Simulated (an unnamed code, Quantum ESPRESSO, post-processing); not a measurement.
Ballistic transmission: Sn chain with one bond drawn out by 0.3 Å. The cell holds 10 atoms: 10 Sn. Its edges and angles: a = 7.500 Å, b = 7.500 Å, c = 27.800 Å, α = 90.0°, β = 90.0°, γ = 90.0°. Regions: left lead, 5 atoms (5 Sn); right lead, 5 atoms (5 Sn). Vacuum lies along a and b. The structure is stacked along c, and the current runs across the ab planes. The calculation used plane-wave DFT, PBE, GBRV ultrasoft pseudopotentials (and 3 further levels or steps) in Quantum ESPRESSO 7.5, the unnamed code and post-processing, with cutoff 34 Ry, smearing, Marzari-Vanderbilt smearing, smearing width 0.01 Ry, SCF threshold 1.00e-7 Ry, gbrv-pbe-1.5 potentials, 1×1×3 k-mesh, mpi ranks 4, pools 1, omp threads 1 in one of its runs. The conductance from T at the Fermi level, a cell (G₀ = 2e²/h) is 2.84 G₀ and the lead channels per spin are 3.00. The the same conductance by the unnamed code is 2.84 G₀. The junction conducts 2.84 G₀ a cell at the Fermi level (PBE, GBRV ultrasoft). At the Fermi level the junction passes 95 % of what the leads offer, nearly all. The geometry is as built, not relaxed, and the leads are short.

Wall times in the study that this comes from, which may hold more runs than are used here (PBE, Sn, 10 atoms), on shared hosts:

| program | run | k-mesh | cutoff | hardware | wall time |
| --- | --- | --- | --- | --- | --- |
| unnamed code | SCF and transmission | 1×1×4 | 420 eV | 4 threads of Arm Neoverse N1 | 74 s |

Each time is that of one step. Some steps read the files of earlier runs, which need not all be listed here.

[Hosts, paths, dates, database ids (printed as entryN), source tags and the programs' standing remarks are cut or masked in the printed files.]

[Maps of the electrostatic potential energy from the unnamed code leave out the sawtooth potential of an applied field or a dipole correction, so their vacuum need not be flat; planar profiles and work functions include it.]
